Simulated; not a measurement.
# Zr2NS2 MXene bilayer (AB) in a perpendicular field

Wanted: the out-of-plane response of the Zr2NS2 MXene bilayer (AB). A positive field points along +c.

Method: plane-wave DFT, r2SCAN-D4, built-in PAW.

This is a report of a sequence of runs, with most program output left out.

## (1) Starting point

The cell holds 10 atoms: 4 S, 4 Zr and 2 N. Its edges and angles: a = 3.217 Å, b = 3.217 Å, c = 61.997 Å, α = 90.0°, β = 90.0°, γ = 120.0°. Regions: layer 1: Zr2NS2 MXene, 5 atoms (2 S, 2 Zr and 1 N); layer 2: Zr2NS2 MXene, 5 atoms (2 S, 2 Zr and 1 N). Vacuum lies along c.

## (2) Relaxation

The starting cell is a guess, so the in-plane lattice and the atoms are relaxed first, with the slab cut off from its images along the normal.

File input.yaml:

```yaml
crystal:
  lattice:
    - [3.2175, 0.0, 0.0]
    - [-1.60875, 2.7864367367, 0.0]
    - [0.0, 0.0, 61.996898901]
  atoms:
    - { symbol: S, position: [0.3333333333, 0.6666666667, 0.3750187576] }
    - { symbol: Zr, position: [0.6666666667, 0.3333333333, 0.4049345273], spin: 1.0 }
    - { symbol: "N", position: [0.0, 0.0, 0.4254119995] }
    - { symbol: Zr, position: [0.3333333333, 0.6666666667, 0.4458894718], spin: 1.0 }
    - { symbol: S, position: [0.6666666667, 0.3333333333, 0.4758052415] }
    - { symbol: S, position: [0.6666666667, 0.3333333333, 0.5241947585] }
    - { symbol: Zr, position: [0.0, 0.0, 0.5541105282], spin: 1.0 }
    - { symbol: "N", position: [0.3333333333, 0.6666666667, 0.5745880005] }
    - { symbol: Zr, position: [0.6666666667, 0.3333333333, 0.5950654727], spin: 1.0 }
    - { symbol: S, position: [0.0, 0.0, 0.6249812424] }
  periodic: [true, true, false]
magnetization:
  spin_polarized: true
kpoints:
  mp_grid: { grid: [12, 12, 1] }
hamiltonian:
  xc: r2scan
  dispersion: d4
scf:
  occupations: { method: fermi_dirac, width: 0.05 }
  convergence: { dr2_threshold: 1.0e-09 }
relax:
  f_tol: 0.004
  max_steps: 90
  cell: {}
output:
  write_potential: true
  write_density: true
  volumetric_format: npy
```

Command:

```sh
$ dft run input.yaml --threads 4 --pin off --max-ram 12288MiB --backend cpu --events-out ev --progress --plain --runs-dir out
```

It took 8.3 min on 4 threads of Arm Neoverse V1, shared host; peak memory 3.4 GiB.

Relaxation path:

```csv
step,energy less that of the first step (eV),largest force component (eV/Å),volume (Å³)
1,0.0000,2.7675,555.82
2,-2.1102,0.7592,589.97
3,-2.2812,1.5758,646.75
4,-2.5578,0.1741,635.61
5,-2.5634,0.0189,633.97
6,-2.5636,0.0024,633.64
7*,-2.5740,0.0025,633.64
```

Relaxation steps marked * repeat the geometry before them on a plane-wave basis chosen anew for their cell, so energy and pressure can jump there.

Forces are held to the 12 operations that the run works with; a distortion that breaks them can't arise in this run.

```
cell as run  before  after  change
      a (Å)   3.217  3.435  +6.8 %
      b (Å)   3.217  3.435  +6.8 %
```

The atoms that moved most (Å, along periodic axes as changes of fractional coordinates times the final cell, across vacuum about the mean position):

```
atom     dx     dy      dz  length
  S1  0.000  0.000   0.293   0.293
 S10  0.000  0.000  -0.293   0.293
  S5  0.000  0.000  -0.267   0.267
  S6  0.000  0.000   0.267   0.267
 Zr7  0.000  0.000  -0.035   0.035
 Zr4  0.000  0.000   0.035   0.035
  N3  0.000  0.000   0.013   0.013
  N8  0.000  0.000  -0.013   0.013
```

This step gave:

```
energy at zero smearing : -21191.3423 eV
```

The lattice constant a goes from 3.217 to 3.435 Å.

## (3) Atoms held, field 0

A sawtooth potential applies the field, turning back in the middle of the vacuum. With the dipole correction the typed value is the field outside the slab. The induced dipole is small, so the SCF threshold is tight.

The cell differs from the one that the last finished run ended in (c 61.997 → 32.911 Å).

File input.yaml:

```yaml
crystal:
  lattice:
    - [3.4353504903, 0.0, 0.0]
    - [-1.7176752451, 2.9751007955, 0.0]
    - [0.0, 0.0, 32.9112375194]
  atoms:
    - { symbol: S, position: [0.3333333333, 0.6666666667, 0.2734628254] }
    - { symbol: Zr, position: [0.6666666667, 0.3333333333, 0.3206662223] }
    - { symbol: "N", position: [0.0, 0.0, 0.359874957] }
    - { symbol: Zr, position: [0.3333333333, 0.6666666667, 0.3991468901] }
    - { symbol: S, position: [0.6666666667, 0.3333333333, 0.4463206343] }
    - { symbol: S, position: [0.6666666667, 0.3333333333, 0.5536793657] }
    - { symbol: Zr, position: [0.0, 0.0, 0.6008531099] }
    - { symbol: "N", position: [0.3333333333, 0.6666666667, 0.640125043] }
    - { symbol: Zr, position: [0.6666666667, 0.3333333333, 0.6793337777] }
    - { symbol: S, position: [0.0, 0.0, 0.7265371746] }
kpoints:
  mp_grid: { grid: [18, 18, 1] }
  band_path:
    path: [[0, 0, 0], [0.5, 0, 0], [0.33333333, 0.33333333, 0], [0, 0, 0]]
    npoints: 16
hamiltonian:
  xc: r2scan
  dispersion: d4
scf:
  occupations: { method: fermi_dirac, width: 0.02585 }
  convergence: { dr2_threshold: 1.0e-10 }
efield:
  axis: 3
  dipole_correction: true
  ramp_position: 0.97
  ramp_width: 0.06
  amplitude: 0
output:
  dos: { projected: true, e_range: [-6, 5] }
  bader: true
  write_potential: true
  write_density: true
  volumetric_format: npy
  elf: true
```

Run time: 97 s. Hardware: 4 threads; peak memory 1.8 GiB.

Numbers from this step:

- energy at zero smearing: -21191.3541 eV
- work function, upper face: 5.840 eV
- dipole along the normal: -3.09e-7 e·Å

Running mean over a fixed 2.6 Å (it still follows the layers) of the planar mean; the ramp of the sawtooth is left out. The electron's electrostatic potential energy less the Fermi level by z:

| z (Å) | electron's electrostatic potential energy less the Fermi level (eV) |
| --- | --- |
| 4 | 5.84 |
| 5 | 5.84 |
| 6 | 5.82 |
| 7 | 5.29 |
| 8 | 1.38 |
| 9 | -4.02 |
| 10 | -9.74 |
| 11 | -10.3 |
| 12 | -10.4 |
| 13 | -10.2 |
| 14 | -8.94 |
| 15 | -1.96 |
| 16 | 2.57 |
| 17 | 2.23 |
| 18 | -2.48 |
| 19 | -9.29 |
| 20 | -10.2 |
| 21 | -10.4 |
| 22 | -10.3 |
| 23 | -9.61 |
| 24 | -3.36 |
| 25 | 1.81 |
| 26 | 5.44 |
| 27 | 5.83 |
| 28 | 5.84 |
| 29 | 5.84 |

The density of states has structure finer than the step of the table below, so its rows give means over 0.25 eV, whole bins alone (the curve runs from -6 to 1.99 eV). Peaks (eV: height): -5.780: 7.61, -5.040: 20.9, -4.760: 51.7, -4.350: 15.6, -3.990: 20.4, -3.550: 10.5, -2.640: 13.4.

Table of density of states by energy, zero at the Fermi level; means over each step:

| energy (eV) | density of states (states/eV a cell) |
| --- | --- |
| -5.75 | 6.08 |
| -5.50 | 3.48 |
| -5.25 | 6.18 |
| -5.00 | 10.1 |
| -4.75 | 15.5 |
| -4.50 | 3.61 |
| -4.25 | 9.25 |
| -4.00 | 11.6 |
| -3.75 | 2.77 |
| -3.50 | 5.87 |
| -3.25 | 8.59 |
| -3.00 | 8.16 |
| -2.75 | 9.18 |
| -2.50 | 11.1 |
| -2.25 | 11.3 |
| -2.00 | 7.95 |
| -1.75 | 3.79 |
| -1.50 | 1.90 |
| -1.25 | 0.775 |
| -1.00 | 0.887 |
| -0.75 | 1.80 |
| -0.50 | 2.00 |
| -0.25 | 2.21 |
| 0.00 | 2.46 |
| 0.25 | 3.19 |
| 0.50 | 2.47 |
| 0.75 | 2.66 |
| 1.00 | 2.79 |
| 1.25 | 2.85 |
| 1.50 | 2.99 |
| 1.75 | 5.60 |

Projected DOS per atom over height of the atomic layer and energy from the Fermi level. Layers: S Zr N Zr S S Zr N Zr S from below.

Ten even steps from '0' (0.03 states/eV) to '9' (3.27 states/eV), each cell a mean:
```
0303003030
0101001010
0101001010
0101001010
0101001010
0101001010
0000000000
0000000000
0000000000
0000000000
2000220002
5111551115
5101551015
4101441014
4101331014
1000220001
4221441224
2111331112
0292002920
1262112621
0020000200
0131001310
```
Columns: height of the atomic layer (Å) from 9 to 23.9 (not evenly spaced); rows upwards: energy from the Fermi level (eV) from -5.96 to 1.96.

The electronic bands at the labelled points (eV, zero at the Fermi level):

```csv
point,band 37,band 38,band 39,band 40,band 41,band 42,band 43,band 44
Γ,-1.03,-1.03,-1.00,-1.00,0.48,0.48,0.49,0.49
halfway,-2.15,-1.93,-1.82,-1.79,-0.48,-0.37,1.76,1.77
M,-2.43,-2.27,-1.93,-1.89,-1.11,-0.94,1.64,1.66
halfway,-2.83,-2.68,-2.48,-2.30,-0.10,0.01,2.35,2.38
K,-3.19,-3.01,-3.01,-2.68,1.35,1.43,1.43,1.51
halfway,-2.43,-2.33,-2.09,-2.00,0.35,0.52,0.65,0.69
Γ,-1.03,-1.03,-1.00,-1.00,0.48,0.48,0.49,0.49
```

Electrostatic potential energy in the ca plane at fractional y = 0.667, with atoms of S and Zr and N within 0.2 Å of it. With pseudopotentials it is smooth inside the atoms' cores, unlike the true potential.

Ten even steps from '0' (-51 eV) to '9' (9 eV), each cell a mean:
```
88888888999999988887677888767788899999999999
98899888999999988887667888766788899999999999
88888889999999998887778888777888899999999999
75457899999999999988888888888899999999999999
40015899999999999999997426899999999999999999
10002799999999999999995002899999999999999999
20003799999999999999996103899999999999999999
52136899999999999998888767888999999999999999
87678899999999999988788888878889999999999999
```
Columns run along c (16.0 Å, from fractional 0.38 to 0.86 of the cell; values clipped at the 3rd and 97th percentile), rows up along a (3.4 Å). Atoms in or near the plane, at fractional coordinates: Zr at (0.40, 0.33), N at (0.64, 0.33).

Valence density in the ca plane at fractional y = 0.667, with atoms of S and Zr and N within 0.2 Å of it. It is the smooth field of the valence electrons, not physical close to the nuclei.

Values in e/Å³, 5 rows by 16 columns, each cell a mean:
```
0.0 0.0 0.0 0.0 0.0 0.0 0.0 0.1 0.3 0.4 0.3 0.2 0.4 0.3 0.0 0.1
0.0 0.0 0.0 0.0 0.0 0.0 0.1 0.4 0.3 0.3 0.3 0.4 0.3 0.2 0.0 0.1
0.0 0.0 0.0 0.0 0.0 0.0 0.5 0.9 0.5 0.1 0.6 3.0 0.7 0.1 0.0 0.0
0.0 0.0 0.0 0.0 0.0 0.0 0.6 0.8 0.5 0.1 0.8 3.6 1.0 0.1 0.0 0.0
0.0 0.0 0.0 0.0 0.0 0.0 0.2 0.7 0.3 0.2 0.3 1.1 0.4 0.2 0.0 0.1
```
Columns run along c (16.0 Å, from fractional 0.05 to 0.54 of the cell), rows up along a (3.4 Å). Atoms in or near the plane, at fractional coordinates: S at (0.27, 0.33), Zr at (0.40, 0.33).

ELF in the ca plane at fractional y = 0.667, with atoms of S and Zr and N within 0.2 Å of it. It is the smooth field of the valence electrons, not physical close to the nuclei.

Values, 5 rows by 16 columns, each cell a mean:
```
0.00 0.00 0.00 0.00 0.03 0.19 0.17 0.21 0.41 0.35 0.38 0.79 0.61 0.10 0.74 0.72
0.00 0.00 0.00 0.02 0.26 0.60 0.47 0.14 0.33 0.25 0.28 0.68 0.48 0.07 0.59 0.63
0.00 0.00 0.00 0.13 0.71 0.74 0.69 0.32 0.16 0.56 0.61 0.20 0.10 0.01 0.10 0.19
0.00 0.00 0.00 0.17 0.76 0.61 0.58 0.40 0.15 0.58 0.58 0.12 0.04 0.00 0.03 0.08
0.00 0.00 0.00 0.05 0.48 0.80 0.68 0.16 0.25 0.32 0.38 0.50 0.32 0.04 0.38 0.48
```
Columns run along c (16.0 Å, from fractional 0.10 to 0.58 of the cell), rows up along a (3.4 Å). Atoms in or near the plane, at fractional coordinates: S at (0.27, 0.33), Zr at (0.40, 0.33).

The work function of the upper face is 5.84 eV.

## (4) Single point, field 0.03 V/Å

Edit input.yaml of step 3 so:

```diff
@@ -32,6 +32,4 @@
   ramp_width: 0.06
-  amplitude: 0
+  amplitude: 0.03
 output:
-  dos: { projected: true, e_range: [-6, 5] }
-  bader: true
   write_potential: true
@@ -39,2 +37 @@
   volumetric_format: npy
-  elf: true
```

Wall time 74 s (4 threads); peak memory 1.8 GiB.

The dipole is 0.0283 e·Å.

## (5) Single point, field -0.03 V/Å

Edit input.yaml of step 4 so:

```diff
@@ -32,3 +32,3 @@
   ramp_width: 0.06
-  amplitude: 0.03
+  amplitude: -0.03
 output:
```

Run time: 74 s. Hardware: 4 threads; peak memory 1.8 GiB; 4.9 min of CPU time.

The dipole is -0.0283 e·Å.

## (6) Atoms held, field 0.15 V/Å

Edit input.yaml of step 5 so:

```diff
@@ -30,5 +30,5 @@
   dipole_correction: true
-  ramp_position: 0.97
-  ramp_width: 0.06
-  amplitude: -0.03
+  ramp_position: 0.962
+  ramp_width: 0.076
+  amplitude: 0.15
 output:
```

Wall time 77 s (4 threads); peak memory 1.8 GiB.

The dipole is 0.141 e·Å.

## (7) Atoms held, field 0.25 V/Å

Edit input.yaml of step 6 so:

```diff
@@ -32,3 +32,3 @@
   ramp_width: 0.076
-  amplitude: 0.15
+  amplitude: 0.25
 output:
```

Run time: 85 s. Hardware: 4 threads; peak memory 1.8 GiB.

The dipole is 0.235 e·Å.

## (8) Atoms held, field -0.25 V/Å

Edit input.yaml of step 7 so:

```diff
@@ -32,4 +32,6 @@
   ramp_width: 0.076
-  amplitude: 0.25
+  amplitude: -0.25
 output:
+  dos: { projected: true, e_range: [-6, 5] }
+  bader: true
   write_potential: true
@@ -37 +39,2 @@
   volumetric_format: npy
+  elf: true
```

Elapsed: 1.9 min, on 4 threads; peak memory 1.8 GiB.

The dipole is -0.235 e·Å.

## (9) Response, atoms held

This step: plane-wave DFT, r2SCAN-D4, built-in PAW; response to a field along the normal, atoms held.

The dipoles give the slope, and the difference of two potentials shows where the field is screened.

Numbers from this step:

```
equivalent conductor thickness p/(ε₀AE) : 16.67 Å
distance between the outer atoms        : 14.91 Å
```

Dipole of the cell against applied field:

```csv
applied field (V/Å),dipole of the cell (e·Å)
-0.250,-0.235
-0.030,-0.0283
0.000,-3.1e-7
0.030,0.0283
0.150,0.141
0.250,0.235
```

Local field over the applied field, running mean. From the potentials at -0.03 and 0.03 V/Å; running mean over 2.5 Å. The local field over applied field by z:

| z (Å) | local field over applied field |
| --- | --- |
| 5 | 0.998 |
| 6 | 0.980 |
| 7 | 0.847 |
| 8 | 0.517 |
| 9 | 0.182 |
| 10 | 0.0571 |
| 11 | 0.0421 |
| 12 | 0.0218 |
| 13 | 0.00156 |
| 14 | -3.5e-4 |
| 15 | -0.00813 |
| 16 | -0.0187 |
| 17 | -0.0181 |
| 18 | -0.00704 |
| 19 | -1.8e-4 |
| 20 | 0.00256 |
| 21 | 0.0244 |
| 22 | 0.0427 |
| 23 | 0.0602 |
| 24 | 0.205 |
| 25 | 0.549 |
| 26 | 0.869 |
| 27 | 0.984 |
| 28 | 0.999 |

Electrons, planar mean, per unit field. The induced electron density by z:

```
z (Å)  induced electron density (e/Å³ per V/Å)
    5                                   5.6e-6
    6                                   7.7e-5
    7                                   8.4e-4
    8                                  0.00374
    9                                   6.9e-4
   10                                  -6.5e-4
   11                                   1.9e-4
   12                                   3.6e-4
   13                                   4.3e-5
   14                                   4.6e-5
   15                                   3.7e-5
   16                                   1.0e-4
   17                                  -1.2e-4
   18                                  -7.7e-6
   19                                  -3.0e-5
   20                                  -1.8e-5
   21                                  -4.6e-4
   22                                  -1.5e-4
   23                                   4.6e-4
   24                                  -7.5e-4
   25                                 -0.00353
   26                                  -6.8e-4
   27                                  -6.1e-5
   28                                  -4.4e-6
```

By hand: between -0.03 and 0.03 V/Å the dipole changes by 0.05650 e·Å, a slope of 0.9417 e·Å²/V. A perfect conductor of thickness t has p = ε₀AEt, so t = 180.95 × 0.9417 / 10.221 = 16.67 Å (e/ε₀ = 180.95 V·Å, A in Å²).

The induced dipole is that of a conductor 16.67 Å thick.

## (10) Field on, atoms free, field 0.1 V/Å

This step: plane-wave DFT, r2SCAN-D4, built-in PAW.

Now the atoms may follow the field. A weak field makes forces of meV/Å to tens of meV/Å, so the force tolerance is set well below the usual one.

Edit input.yaml of step 8 so:

```diff
@@ -17,6 +17,3 @@
 kpoints:
-  mp_grid: { grid: [18, 18, 1] }
-  band_path:
-    path: [[0, 0, 0], [0.5, 0, 0], [0.33333333, 0.33333333, 0], [0, 0, 0]]
-    npoints: 16
+  mp_grid: { grid: [12, 12, 1] }
 hamiltonian:
@@ -32,6 +29,7 @@
   ramp_width: 0.076
-  amplitude: -0.25
+  amplitude: 0.1
+relax:
+  f_tol: 0.001
+  max_steps: 60
 output:
-  dos: { projected: true, e_range: [-6, 5] }
-  bader: true
   write_potential: true
@@ -39,2 +37 @@
   volumetric_format: npy
-  elf: true
```

Run time: 1.9 min. Hardware: 4 threads; peak memory 1.6 GiB.

The steps of the relaxation:

| step | energy less that of the first step (eV) | largest force component (eV/Å) |
| --- | --- | --- |
| 1 | 0.0000 | 0.0268 |
| 2 | 0.0000 | 0.0301 |
| 3 | -0.0001 | 0.0024 |
| 4 | -0.0001 | 0.0013 |
| 5 | -0.0001 | 0.0007 |

Relaxation step 2 was tried and not accepted.

The run keeps the 6 symmetry operations that it works with, so distortions that break them were not tested.

The relaxed structure:

```xyz
10
Lattice="3.4354 0.0000 0.0000 -1.7177 2.9751 0.0000 0.0000 0.0000 32.9112" Properties=species:S:1:pos:R:3
S     0.0000    1.9834    9.0063
Zr    1.7177    0.9917   10.5612
N     0.0000    0.0000   11.8505
Zr    0.0000    1.9834   13.1431
S     1.7177    0.9917   14.6958
S     1.7177    0.9917   18.2153
Zr    0.0000    0.0000   19.7677
N     0.0000    1.9834   21.0603
Zr    1.7177    0.9917   22.3517
S     0.0000    0.0000   23.9043
```

This step gave:

```
energy at zero smearing : -21191.3473 eV
dipole along the normal : 0.09465 e·Å
```

The relaxation took 5 steps and lowered the energy by 5.6e-5 eV; the largest force on the free atoms ends at 6.8e-4 eV/Å.

The dipole is 0.0946 e·Å.

## (11) Relaxing in the field, field -0.1 V/Å

The opposite sign, again from the field-free geometry; the difference of the two cancels what relaxes without a field.

Edit input.yaml of step 10 so:

```diff
@@ -29,3 +29,3 @@
   ramp_width: 0.076
-  amplitude: 0.1
+  amplitude: -0.1
 relax:
```

Elapsed: 1.9 min, on 4 threads; peak memory 1.6 GiB; 7.5 min of CPU time.

Step by step:

```
step  energy less that of the first step (eV)  largest force component (eV/Å)
   1                                   0.0000                          0.0268
   2                                   0.0000                          0.0301
   3                                  -0.0001                          0.0024
   4                                  -0.0001                          0.0013
   5                                  -0.0001                          0.0007
```

Relaxation step 2 was tried and not accepted.

Forces are held to the 6 operations that the run works with; a distortion that breaks them can't arise in this run.

Final coordinates:

```xyz
10
Lattice="3.4354 0.0000 0.0000 -1.7177 2.9751 0.0000 0.0000 0.0000 32.9112" Properties=species:S:1:pos:R:3
S     0.0000    1.9834    9.0069
Zr    1.7177    0.9917   10.5595
N     0.0000    0.0000   11.8510
Zr    0.0000    1.9834   13.1435
S     1.7177    0.9917   14.6960
S     1.7177    0.9917   18.2155
Zr    0.0000    0.0000   19.7681
N     0.0000    1.9834   21.0607
Zr    1.7177    0.9917   22.3500
S     0.0000    0.0000   23.9049
```

Numbers from this step:

- dipole along the normal: -0.09465 e·Å

The relaxation took 5 steps and lowered the energy by 5.6e-5 eV; the largest force on the free atoms ends at 6.8e-4 eV/Å.

The dipole is -0.0946 e·Å.

[end of part 1 of 2]

[Logs are printed without paths, hosts, clocks, repeated set-up lines and the standing remarks that a program may print on its own settings, such as how far it seeks lower states.]

[Hosts, paths, dates, database ids (printed as entryN), source tags and the programs' standing remarks are cut or masked in the printed files.]

[Maps of the electrostatic potential energy from the program leave out the sawtooth potential of an applied field or a dipole correction, so their vacuum need not be flat; planar profiles and work functions include it.]

[The density of states shown here was stored with 400 of the rows of the run's finer table, so its peaks can read low, often by over a quarter, or be missed, and its means over a window can be off by a tenth or more.]
